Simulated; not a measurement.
# Scatterers in a linear Cu chain

Aim: how strongly do single defects scatter electrons in this chain?

Method: DFT PBEsol, plane waves, PAW; relaxation of a chain's period, in the first sound run; inputs show where later runs differ.

## 1. The starting structure

The cell holds 1 atom: 1 Cu. Its edges and angles: a = 7.500 Å, b = 7.500 Å, c = 2.455 Å, α = 90.0°, β = 90.0°, γ = 90.0°. Vacuum lies along a and b. The structure's axis is c.

## 2. The relaxed wire

Band widths follow the bond lengths, so the chain is relaxed first. The atoms and the third cell vector are free; the box across stays fixed as vacuum. Moments are seeded so that a magnetic state can form if it lies lower. A Fermi-Dirac smearing is set since the result may be a metal. The pressure printed is a third of the stress's trace over the whole box, vacuum included; only the stress along the axis is relaxed.

The input, input.yaml:

```yaml
crystal:
  lattice:
    - [7.5, 0.0, 0.0]
    - [0.0, 7.5, 0.0]
    - [0.0, 0.0, 2.4552]
  atoms:
    - { symbol: Cu, position: [0.5, 0.5, 0.0], spin: 0.5 }
magnetization:
  spin_polarized: true
kpoints:
  mp_grid: { grid: [1, 1, 33] }
scf:
  occupations: { method: fermi_dirac, width: 0.05 }
hamiltonian:
  xc: pbesol
relax:
  cell: { fix: [a, b, alpha, beta, gamma] }
  max_steps: 60
```

Started as:

```
$ dft run input.yaml --threads 4 --pin off --max-ram 8192MiB --backend cpu --events-out ev --progress --plain --runs-dir out
```

Numbers of over 12 decimals in the logs are rounded to 6 here.

Log:

```text
Engine: dft, aarch64-unknown-linux-gnu
Pseudopotentials: kind: paw
Pseudopotential: Cu, paw, valence charge 19, recommended cutoff 420 eV (normal), Cu.paw
Functional definition: PBEsol
  exchange = pbesol_x
  correlation = pbesol_c
Crystal: 1 atoms, lattice volume = 138.105 Å³
Basis set: ecut = 420 eV, 2681 PW (Γ), exchange–correlation on 108×108×36 points (8 copies of the dense FFT grid, shifted against one another)
Bands: 14, of which v1, the nominal top of the filled ones, is band 10 counted from 1 (9 counted from 0)
Symmetry: 16 space group operations
Space group: P4/mmm (ITA 123), of the structure as read, at distance tolerance 5.2e-5 Å
Magnetic group: BNS 123.339 (UNI 999), of the structure as read, at distance tolerance 5.2e-5 Å
k-points: 17 of 33
Non-local potential: Cu, projectors of the file, l = 0: 3, l = 1: 2, l = 2: 3, l = 3: 1
PAW form: soft (Blöchl's): semilocal exchange-correlation on the pseudo side does not see the compensation charge
PAW frozen core: Cu, regenerated for the run's functional, and the local potential with it (the file was generated under x = pbe(κ = 0.804, μ = 0.219515), c = pbe(β = 0.066725))
PAW one-centre angular grid: Cu, 590 points (default); XC on 64 Gauss nodes
Initial density: superposition of atomic densities (neutral atoms: chi_scale 0, normalization atom)
Starting moments: Σ|m| = 0.5 μB on 1 of 1 site
Initial wavefunctions: pseudopotential atomic-orbital guess
Functional: x = pbesol(κ = 0.804, μ = 0.123457), c = pbesol(β = 0.046)
SCF iter   1: F=—  HF=-6586.498392 eV  |F-HF|=—  |Δ(HF+E_count)|=         —  Δρ=2.98e-2 (↑2.98e-2 ↓2.02e-2)  dr2=2.08e0  dr2_m=4.67e-2  M=0.338 μB ∫|m|=0.350 μB  β_m=0.30  ethr=3.10e-3  ⟨swp⟩=5.0  Hψ=2654  notcnv=0
preconditioner: auto → LDOS  [metal: Δε(μ)=0.028 eV  Ē_g=6.009 eV  σ=0.050 eV  W_gap=0.14  n_scr=20 (ndim 8)  ℏωp=10.5 eV  f_vac=0.741  D(μ)=2.71/eV (n_scr^D=20)]
spin=Collinear: LDOS preconditioning applied to the charge; magnetization (m = ρ↑ − ρ↓) channel mixes plain (no charge-response kernel on spin).
SCF iter   2: F=—  HF=-6586.267842 eV  |F-HF|=—  |Δ(HF+E_count)|=   2.31e-1  Δρ=1.74e-2 (↑1.74e-2 ↓5.14e-3)  dr2=2.28e-1  dr2_m=1.39e-1  M=0.175 μB ∫|m|=0.199 μB  β_m=0.30  ethr=3.10e-3  ⟨swp⟩=2.0  Hψ=1058  notcnv=0  defer=6
SCF iter   3: F=—  HF=-6586.260167 eV  |F-HF|=—  |Δ(HF+E_count)|=   7.68e-3  Δρ=1.28e-2 (↑1.28e-2 ↓4.91e-3)  dr2=1.01e-1  dr2_m=9.25e-2  M=0.151 μB ∫|m|=0.172 μB  β_m=0.30  ethr=1.20e-3  ⟨swp⟩=1.0  Hψ=470  notcnv=0  defer=6
SCF iter   4: F=—  HF=-6586.264266 eV  |F-HF|=—  |Δ(HF+E_count)|=   4.10e-3  Δρ=8.75e-3 (↑8.00e-3 ↓8.75e-3)  dr2=6.71e-3  dr2_m=8.73e-2  M=0.111 μB ∫|m|=0.119 μB  β_m=0.30  ethr=5.30e-4  ⟨swp⟩=2.0  Hψ=612  notcnv=0  defer=6
SCF iter   5: F=—  HF=-6586.286964 eV  |F-HF|=—  |Δ(HF+E_count)|=   2.27e-2  Δρ=7.89e-3 (↑6.14e-3 ↓7.89e-3)  dr2=2.95e-3  dr2_m=6.21e-2  M=0.084 μB ∫|m|=0.094 μB  β_m=0.30  ethr=3.53e-5  ⟨swp⟩=2.1  Hψ=816  notcnv=0  defer=6
SCF iter   6: F=—  HF=-6586.290729 eV  |F-HF|=—  |Δ(HF+E_count)|=   3.76e-3  Δρ=6.23e-3 (↑4.62e-3 ↓6.23e-3)  dr2=2.56e-3  dr2_m=3.71e-2  M=0.074 μB ∫|m|=0.083 μB  β_m=0.30  ethr=1.56e-5  ⟨swp⟩=1.8  Hψ=547  notcnv=0  defer=6
SCF iter   7: F=—  HF=-6586.292958 eV  |F-HF|=—  |Δ(HF+E_count)|=   2.23e-3  Δρ=4.27e-3 (↑4.27e-3 ↓2.59e-3)  dr2=2.73e-3  dr2_m=1.49e-2  M=0.085 μB ∫|m|=0.091 μB  β_m=0.30  ethr=1.35e-5  ⟨swp⟩=2.0  Hψ=791  notcnv=0  defer=6
SCF iter   8: F=—  HF=-6586.293641 eV  |F-HF|=—  |Δ(HF+E_count)|=   6.82e-4  Δρ=3.59e-3 (↑2.94e-3 ↓3.59e-3)  dr2=3.96e-4  dr2_m=1.35e-2  M=0.065 μB ∫|m|=0.072 μB  β_m=0.30  ethr=1.35e-5  ⟨swp⟩=2.0  Hψ=669  notcnv=0  defer=6
SCF iter   9: F=—  HF=-6586.294344 eV  |F-HF|=—  |Δ(HF+E_count)|=   7.03e-4  Δρ=2.77e-3 (↑2.34e-3 ↓2.77e-3)  dr2=1.84e-4  dr2_m=8.26e-3  M=0.060 μB ∫|m|=0.066 μB  β_m=0.30  ethr=2.08e-6  ⟨swp⟩=1.9  Hψ=663  notcnv=0  defer=7
Mixer restart at iter 9: flushing history
spin-set hold released at iteration 9 (site moments contracting): the magnetisation degrees of freedom join the quasi-Newton model from the next iteration; the mixer history was flushed
SCF iter  10: F=—  HF=-6586.294792 eV  |F-HF|=—  |Δ(HF+E_count)|=   4.48e-4  Δρ=2.23e-3 (↑1.88e-3 ↓2.23e-3)  dr2=1.35e-4  dr2_m=5.34e-3  M=0.055 μB ∫|m|=0.061 μB  β_m=0.52  ethr=9.66e-7  ⟨swp⟩=1.9  Hψ=647  notcnv=0  defer=7
SCF iter  11: F=—  HF=-6586.295676 eV  |F-HF|=—  |Δ(HF+E_count)|=   8.84e-4  Δρ=9.13e-4 (↑5.33e-4 ↓9.13e-4)  dr2=1.52e-4  dr2_m=6.60e-4  M=0.031 μB ∫|m|=0.035 μB  β_m=0.64  ethr=7.09e-7  ⟨swp⟩=2.2  Hψ=880  notcnv=0  defer=7
SCF iter  12: F=—  HF=-6586.295813 eV  |F-HF|=—  |Δ(HF+E_count)|=   1.37e-4  Δρ=4.28e-4 (↑4.28e-4 ↓9.78e-5)  dr2=9.40e-5  dr2_m=7.95e-5  M=0.018 μB ∫|m|=0.020 μB  β_m=0.59  ethr=7.09e-7  ⟨swp⟩=2.0  Hψ=689  notcnv=0  defer=7
SCF iter  13: F=—  HF=-6586.295859 eV  |F-HF|=—  |Δ(HF+E_count)|=   4.56e-5  Δρ=2.06e-4 (↑2.06e-4 ↓1.38e-4)  dr2=3.79e-6  dr2_m=3.71e-5  M=0.013 μB ∫|m|=0.014 μB  β_m=0.80  ethr=4.95e-7  ⟨swp⟩=1.9  Hψ=652  notcnv=0  defer=7
SCF iter  14: F=—  HF=-6586.295901 eV  |F-HF|=—  |Δ(HF+E_count)|=   4.27e-5  Δρ=1.55e-4 (↑1.41e-4 ↓1.55e-4)  dr2=7.79e-5  dr2_m=1.36e-7  M=0.000 μB ∫|m|=0.000 μB  β_m=0.80  ethr=1.99e-8  ⟨swp⟩=2.2  Hψ=939  notcnv=0  defer=7
SCF iter  15: F=—  HF=-6586.295892 eV  |F-HF|=—  |Δ(HF+E_count)|=   9.34e-6  Δρ=2.01e-5 (↑2.01e-5 ↓4.67e-6)  dr2=6.51e-7  dr2_m=9.57e-8  M=0.001 μB ∫|m|=0.001 μB  β_m=0.87  ethr=1.99e-8  ⟨swp⟩=2.0  Hψ=782  notcnv=0  defer=7
SCF iter  16: F=—  HF=-6586.295893 eV  |F-HF|=—  |Δ(HF+E_count)|=   4.64e-7  Δρ=1.01e-5 (↑4.82e-6 ↓1.01e-5)  dr2=2.38e-8  dr2_m=6.90e-8  M=0.000 μB ∫|m|=0.001 μB  β_m=0.93  ethr=5.26e-10  ⟨swp⟩=2.1  Hψ=1615  notcnv=0
SCF iter  17: F=—  HF=-6586.295893 eV  |F-HF|=—  |Δ(HF+E_count)|=   4.41e-8  Δρ=2.36e-6 (↑2.36e-6 ↓1.29e-6)  dr2=1.13e-9  dr2_m=4.19e-9  M=0.000 μB ∫|m|=0.000 μB  β_m=0.97  ethr=1.25e-10  ⟨swp⟩=3.4  Hψ=1285  notcnv=0
SCF iter  18: F=—  HF=-6586.295893 eV  |F-HF|=—  |Δ(HF+E_count)|=   2.08e-9  Δρ=9.57e-7 (↑9.57e-7 ↓2.21e-7)  dr2=5.12e-10  dr2_m=4.30e-10  M=0.000 μB ∫|m|=0.000 μB  β_m=0.98  ethr=5.96e-12  ⟨swp⟩=2.9  Hψ=1040  notcnv=0
SCF iter  19: F=-6586.295893 eV  HF=-6586.295893 eV  |F-HF|=1.27e-11  |Δ(HF+E_count)|=  1.66e-10  Δρ=1.31e-7 (↑1.31e-7 ↓2.56e-8)  dr2=2.02e-11  dr2_m=3.99e-12  M=0.000 μB ∫|m|=0.000 μB  ethr=2.69e-12  ⟨swp⟩=2.1  Hψ=939  notcnv=0
[...]
iter 11 did not close the SCF: its close was put off for a magnetic moment that had not settled (scf_convergence_deferred on its scf_iter line)
SCF iter  11: F=-6586.390887 eV  HF=-6586.390887 eV  |F-HF|=3.70e-10  |Δ(HF+E_count)|=   2.48e-8  Δρ=2.11e-6 (↑1.91e-6 ↓2.11e-6)  dr2=9.20e-10  dr2_m=4.50e-9  M=0.000 μB ∫|m|=0.001 μB  β_m=0.90  ethr=7.06e-11  ⟨swp⟩=2.1  Hψ=1749  notcnv=0
iter 12 did not close the SCF: its close was put off for a magnetic moment that had not settled (scf_convergence_deferred on its scf_iter line)
SCF iter  12: F=-6586.390887 eV  HF=-6586.390887 eV  |F-HF|=1.00e-11  |Δ(HF+E_count)|=   6.94e-9  Δρ=4.97e-7 (↑2.86e-7 ↓4.97e-7)  dr2=6.43e-11  dr2_m=1.65e-10  M=0.000 μB ∫|m|=0.000 μB  β_m=0.95  ethr=4.84e-12  ⟨swp⟩=1.8  Hψ=1689  notcnv=0
SCF iter  13: F=-6586.390887 eV  HF=-6586.390887 eV  |F-HF|=1.82e-12  |Δ(HF+E_count)|=  2.83e-10  Δρ=5.56e-8 (↑5.56e-8 ↓2.54e-8)  dr2=1.40e-12  dr2_m=1.74e-12  M=0.000 μB ∫|m|=0.000 μB  ethr=1.00e-12  ⟨swp⟩=1.6  Hψ=1461  notcnv=0
the starting moments were not kept: the SCF closed with an absolute magnetisation of 9.3e-6 μB, where they sum to 0.5 μB in size (1 site). That is at most 0.1 of that sum. Measured as dr2_m measures the in/out step, that magnetisation stands 2.3e-10 eV from none, at or under the dr2_threshold of 1.0e-7 eV: it is no larger than a step whose dr2_m would equal this threshold.
SCF 3 converged in 13 iterations: F = -6586.390887 eV  dr2 = 1.40e-12
relax step   3: F+E_penalty+E_count = -6586.39088676 eV  Δ(F+E_penalty+E_count) = -4.379e-2 eV  max|allowed force component| = 0.000e0 eV/Å  Δτ_max = 0.0000 Å  P = -0.102 GPa  Ω = 127.337 Å³  energy of the carried Pulay correction = +8.882e-4 eV  fix = [a, b, alpha, beta, gamma]  reactions: a -0.096, b -0.096 GPa  (13 SCF iters, dr2 threshold 1.00e-7 eV, accepted)
[...]
relax step   4: F+E_penalty+E_count = -6586.39103992 eV  Δ(F+E_penalty+E_count) = -1.532e-4 eV  max|allowed force component| = 0.000e0 eV/Å  Δτ_max = 0.0000 Å  P = -0.050 GPa  Ω = 126.860 Å³  energy of the carried Pulay correction = +9.285e-4 eV  fix = [a, b, alpha, beta, gamma]  reactions: a -0.096, b -0.096 GPa  (10 SCF iters, dr2 threshold 3.30e-8 eV, accepted)
Basis set: ecut = 420 eV, 2479 PW (Γ), exchange–correlation on 108×108×32 points (8 copies of the dense FFT grid, shifted against one another)
Initial wavefunctions: pseudopotential atomic-orbital guess (no wavefunctions were taken with the density)
iter 1 solved again at ethr=2.23e-7 eV; its pass at ethr=3.10e-3 eV (dr2=4.24e-5 eV) is discarded
SCF iter   1: F=—  HF=-6586.390097 eV  |F-HF|=—  |Δ(HF+E_count)|=         —  Δρ=5.09e-5 (↑5.09e-5 ↓5.09e-5)  dr2=1.97e-6  dr2_m=5.21e-12  M=-0.000 μB ∫|m|=0.000 μB  β_m=0.30  ethr=2.23e-7  ⟨swp⟩=3.4  Hψ=3987  notcnv=0
preconditioner: auto → LDOS  [metal: Δε(μ)=0.108 eV  Ē_g=7.234 eV  σ=0.050 eV  W_gap=0.48  n_scr=20 (ndim 8)  ℏωp=10.9 eV  f_vac=0.756  D(μ)=1.80/eV (n_scr^D=8)]
spin=Collinear: LDOS preconditioning applied to the charge; magnetization (m = ρ↑ − ρ↓) channel mixes plain (no charge-response kernel on spin).
SCF iter   2: F=—  HF=-6586.390098 eV  |F-HF|=—  |Δ(HF+E_count)|=   1.64e-6  Δρ=7.51e-5 (↑7.51e-5 ↓7.51e-5)  dr2=1.61e-5  dr2_m=3.64e-12  M=-0.000 μB ∫|m|=0.000 μB  β_m=0.30  ethr=1.04e-8  ⟨swp⟩=2.0  Hψ=762  notcnv=0
SCF iter   3: F=—  HF=-6586.390099 eV  |F-HF|=—  |Δ(HF+E_count)|=   1.84e-7  Δρ=5.36e-5 (↑5.36e-5 ↓5.36e-5)  dr2=8.78e-6  dr2_m=2.35e-12  M=-0.000 μB ∫|m|=0.000 μB  β_m=0.65  ethr=1.04e-8  ⟨swp⟩=1.6  Hψ=600  notcnv=0
SCF iter   4: F=—  HF=-6586.390099 eV  |F-HF|=—  |Δ(HF+E_count)|=   1.13e-8  Δρ=1.84e-5 (↑1.84e-5 ↓1.84e-5)  dr2=1.46e-6  dr2_m=4.90e-13  M=-0.000 μB ∫|m|=0.000 μB  β_m=0.62  ethr=1.04e-8  ⟨swp⟩=1.6  Hψ=552  notcnv=0
SCF iter   5: F=—  HF=-6586.390099 eV  |F-HF|=—  |Δ(HF+E_count)|=   3.20e-7  Δρ=1.14e-6 (↑1.12e-6 ↓1.14e-6)  dr2=3.51e-9  dr2_m=3.83e-13  M=-0.000 μB ∫|m|=0.000 μB  β_m=0.77  ethr=7.66e-9  ⟨swp⟩=2.5  Hψ=704  notcnv=0
SCF iter   6: F=—  HF=-6586.390099 eV  |F-HF|=—  |Δ(HF+E_count)|=   1.06e-8  Δρ=4.65e-7 (↑4.65e-7 ↓4.40e-7)  dr2=4.59e-10  dr2_m=3.81e-13  M=-0.000 μB ∫|m|=0.000 μB  β_m=0.88  ethr=1.85e-11  ⟨swp⟩=2.0  Hψ=650  notcnv=0
SCF iter   7: F=—  HF=-6586.390099 eV  |F-HF|=—  |Δ(HF+E_count)|=   2.71e-8  Δρ=9.47e-8 (↑9.47e-8 ↓6.91e-8)  dr2=1.65e-11  dr2_m=3.33e-13  M=-0.000 μB ∫|m|=0.000 μB  β_m=0.93  ethr=2.41e-12  ⟨swp⟩=2.1  Hψ=621  notcnv=0
SCF iter   8: F=-6586.390099 eV  HF=-6586.390099 eV  |F-HF|=9.09e-12  |Δ(HF+E_count)|=  8.19e-12  Δρ=2.08e-8 (↑1.22e-8 ↓2.08e-8)  dr2=1.21e-13  dr2_m=2.88e-13  M=-0.000 μB ∫|m|=0.000 μB  ethr=1.00e-12  ⟨swp⟩=4.9  Hψ=1643  notcnv=0
the starting moments were not kept: the SCF closed with an absolute magnetisation of 4.4e-6 μB, where they sum to 0.5 μB in size (1 site). That is at most 0.1 of that sum.
SCF 5 converged in 8 iterations: F = -6586.390099 eV  dr2 = 1.21e-13
relax step   5: F+E_penalty+E_count = -6586.39009895 eV  Δ(F+E_penalty+E_count) = +9.410e-4 eV  max|allowed force component| = 0.000e0 eV/Å  Δτ_max = 0.0000 Å  P = -0.051 GPa  Ω = 126.860 Å³  fix = [a, b, alpha, beta, gamma]  reactions: a -0.094, b -0.094 GPa  stress off target by 3.57e-2 GPa on what of the cell is left free  SCF on the basis re-selected at this cell (its energy is not comparable with the rows above)  (8 SCF iters)
basis re-selected at this cell: Δ(F+E_penalty+E_count) = +9.410e-4 eV, ΔP = -0.000 GPa vs the last step (what re-selecting the basis moved, of the pressure what is left beyond the Pulay correction that the steps carried, after the strain that the cell walked since its last selection, with what the two solves' SCF thresholds leave and, on support functions, any second-order correction that the steps lacked; it is no measure of the basis error at this ecutwfc). The dense FFT grid was sized anew with the basis: this SCF ran on 54×54×16 points, the steps before it on 54×54×18, so part of this shift can come from that change (see relax.cell in the input reference). [rest of the remark cut]
SCF converged after 8 iterations
Magnetization: -0.0000 μB (9.5000 up, 9.5000 down)
Absolute magnetization: 0.0000 μB (∫|ρ↑−ρ↓|, with the PAW one-centre terms)
Spin contamination: 0.0000 ħ² per cell (⟨S²⟩ above its minimum at these occupations)
Per-site moments (μB) at R_I (Å): [(-4.238754803153724e-6, 0.930308)]
Free energy (F): -6586.390099 eV
Harris-Foulkes:  -6586.390099 eV  (|F-HF|=9.09e-12)
Internal energy: -6586.374396 eV  (E = F + TS)
E sigma→0 (E₀):  -6586.382248 eV
Entropy (-TS):   -0.015703 eV (-15.703 meV/atom)
Fermi energy:    -3.296299 eV
--- Per-component energies (eV) ---
  E_band       = -702.309087
  E_kinetic    = 300.417060
  E_local      = -9272.959416  (includes V_loc(G=0)·N_el)
  E_nonlocal   = 403.066895
  E_hartree    = 4222.977952
  E_xc         = -85.077187
  E_vxc        = -110.051244  (∫ρ·V_xc dr)
  E_paw        = -1636.765316  (= ΣΔE_a)
  E_vpaw       = -468.738582  (= ΣTr[D̂ρ^β])
  E_aug_tail   = 0.000258  (compensation charges beyond the density's cutoff)
  E_ewald      = -518.240845
  E_core_change = 0.206202  (= ΣΔE_core)
  E_smearing   = -0.015703  (= −TS)
  E_closure    = -0.000000  (closes the sum)
  Σ components = -6586.390099   (vs F -6586.390099, Δ=0.00e0)
--- Forces (eV/Å), atoms counted from 1 ---
  atom   1  Cu     0.00000000    -0.00000000     0.00000000
  max |Σ_I F_I| component: 1.77e-28 eV/Å
--- Stress (GPa, compression-positive) ---
       -0.094046       0.000000       0.000000
        0.000000      -0.094046       0.000000
        0.000000       0.000000       0.035717
  P = ⅓ Tr σ = -0.0508 GPa (-0.508 kbar)
--- Relaxed structure (4 steps of the walk, 4 accepted, 1 SCFs on fresh bases) ---
  F+E_penalty+E_count = -6586.39009895 eV   max|allowed force component| = 0.000e0 eV/Å   (the final SCF, on the basis selected at the relaxed cell)
  cell:  # Å, volume = 126.8602 Å³
    - [7.5, 0.0, 0.0]
    - [0.0, 7.5, 0.0]
    - [0.0, 0.0, 2.255292]
  atoms:
    - { symbol: Cu, position: [0.5, 0.5, 0.0] }
```

Run time: 7.1 s. Hardware: 4 threads of Arm Neoverse V2, shared host; peak memory 0.4 GiB; 25 s of CPU time.

Step by step:

```tsv
step	energy less that of the first step (eV)	largest force component (eV/Å)	pressure (GPa)	volume (Å³)
1	0.0000	0.0000	-0.84	138.10
2	-0.0512	0.0000	-0.65	134.15
3	-0.0950	0.0000	-0.10	127.34
4	-0.0951	0.0000	-0.05	126.86
5*	-0.0942	0.0000	-0.05	126.86
```

Relaxation steps marked * repeat the geometry before them on a plane-wave basis chosen anew for their cell, so energy and pressure can jump there.

```tsv
cell as run	before	after	change
c (Å)	2.455	2.255	-8.1 %
```

The relaxed structure:

```cif
data_structure
_symmetry_space_group_name_H-M 'P 1'
_symmetry_Int_Tables_number 1
_cell_length_a 7.5000
_cell_length_b 7.5000
_cell_length_c 2.2553
_cell_angle_alpha 90.000
_cell_angle_beta 90.000
_cell_angle_gamma 90.000
_cell_volume 126.86
loop_
_atom_site_label
_atom_site_type_symbol
_atom_site_fract_x
_atom_site_fract_y
_atom_site_fract_z
_atom_site_occupancy
Cu1 Cu 0.50000 0.50000 0.00000 1
```

Numbers from this step:

- energy at zero smearing: -6586.3822 eV
- cell length along the wire: 2.255 Å

The cell's length comes to 2.255 Å with no moment.

[end of part 1 of 6]

[Logs are printed without paths, hosts, clocks, repeated set-up lines and the standing remarks that a program may print on its own settings, such as how far it seeks lower states.]

[Hosts, paths, dates, database ids (printed as entryN), source tags and the programs' standing remarks are cut or masked in the printed files.]
